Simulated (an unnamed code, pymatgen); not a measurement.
# Indexing a powder pattern

The list is the powder pattern of one crystalline phase, taken with neutrons of λ = 1.909 Å. Its formula is KLuFe3Co. Its calculated density is 7.19 g/cm³.

Calculated pattern (pymatgen): kinematic powder neutron diffraction, constant wavelength, bound coherent scattering lengths of natural elements, Lorentz factor 1/(sin² θ cos θ), nuclear scattering alone, isotropic B of 1.03 Å² (Lu), 1.73 Å² (Co), 1.44 Å² (Fe) and 1.39 Å² (K). Listed are lines of intensity 0.1 or more between 0° and 80°.

| 2θ (°) | I |
| --- | --- |
| 23.692 | 26.7 |
| 27.090 | 26.7 |
| 36.293 | 98.7 |
| 41.656 | 6.0 |
| 48.481 | 100.0 |
| 50.399 | 90.3 |
| 55.864 | 50.6 |
| 56.416 | 75.5 |
| 61.519 | 7.9 |
| 65.795 | 21.1 |
| 72.043 | 4.5 |
| 72.524 | 56.6 |
| 76.028 | 14.3 |
| 77.055 | 86.3 |

Find the lattice, the cell and the symmetry.

A cell with hexagonal axes accounts for every line: 1/d² = 4(h² + hk + k²)/(3a²) + l²/c². Least squares over the listed lines gives 4/(3a²) = 0.046255 and 1/c² = 0.060210 Å⁻².

| 2θ (°) | 1/d² obs | hkl | 1/d² calc |
| --- | --- | --- | --- |
| 23.692 | 0.04625 | 100 | 0.04626 |
| 27.090 | 0.06021 | 001 | 0.06021 |
| 36.293 | 0.10647 | 101 | 0.10647 |
| 41.656 | 0.13877 | 110 | 0.13877 |
| 48.481 | 0.18502 | 200 | 0.18502 |
| 50.399 | 0.19898 | 111 | 0.19898 |
| 55.864 | 0.24084 | 002 | 0.24084 |
| 56.416 | 0.24523 | 201 | 0.24523 |
| 61.519 | 0.28710 | 102 | 0.28710 |
| 65.795 | 0.32379 | 210 | 0.32379 |
| 72.043 | 0.37961 | 112 | 0.37961 |
| 72.524 | 0.38400 | 211 | 0.38400 |
| 76.028 | 0.41630 | 300 | 0.41630 |
| 77.055 | 0.42586 | 202 | 0.42586 |

Cell: a = 5.3689 Å, c = 4.0754 Å; volume 101.7 Å³.

In the true structure no condition holds for general hkl: the lattice is primitive. The space group sets no further condition on zones or rows. Absences alone leave P3, P-3, P312, P321, P3m1, P31m, P-31m, P-3m1, P6, P-6, P6/m, P622, P6mm, P-6m2, P-62m and P6/mmm; intensities must choose among them.

Z = ρV/(1.6605 M) = 7.19 × 101.7/(1.6605 × 440.53) = 1.00, so Z = 1.

Structure used (KLuFe₃Co, P-6m2 (no. 187)):

| site | atom | x | y | z |
| --- | --- | --- | --- | --- |
| 1e | Lu | 2/3 | 1/3 | 0 |
| 1c | Co | 1/3 | 2/3 | 0 |
| 3k | Fe | 0.1929 | 0.3858 | 1/2 |
| 1a | K | 0 | 0 | 0 |

A made-up structure: cell and coordinates come from a PBEsol relaxation of a made-up starting structure.

Run times and hardware (KLuFe3Co), all on 4 threads of Intel Xeon Platinum 8581C at 2.10GHz (Emerald Rapids), shared host:

| program | run | level | atoms | k-mesh | cutoff | wall time |
| --- | --- | --- | --- | --- | --- | --- |
| pymatgen | neutron powder pattern | – | – | – | – | 1.2 s |
| unnamed code | cell relaxation | PBEsol, spin-polarised | 6 | 6×6×6 | 420 eV | 2.6 min |

[A formula made up here can match a known compound.]
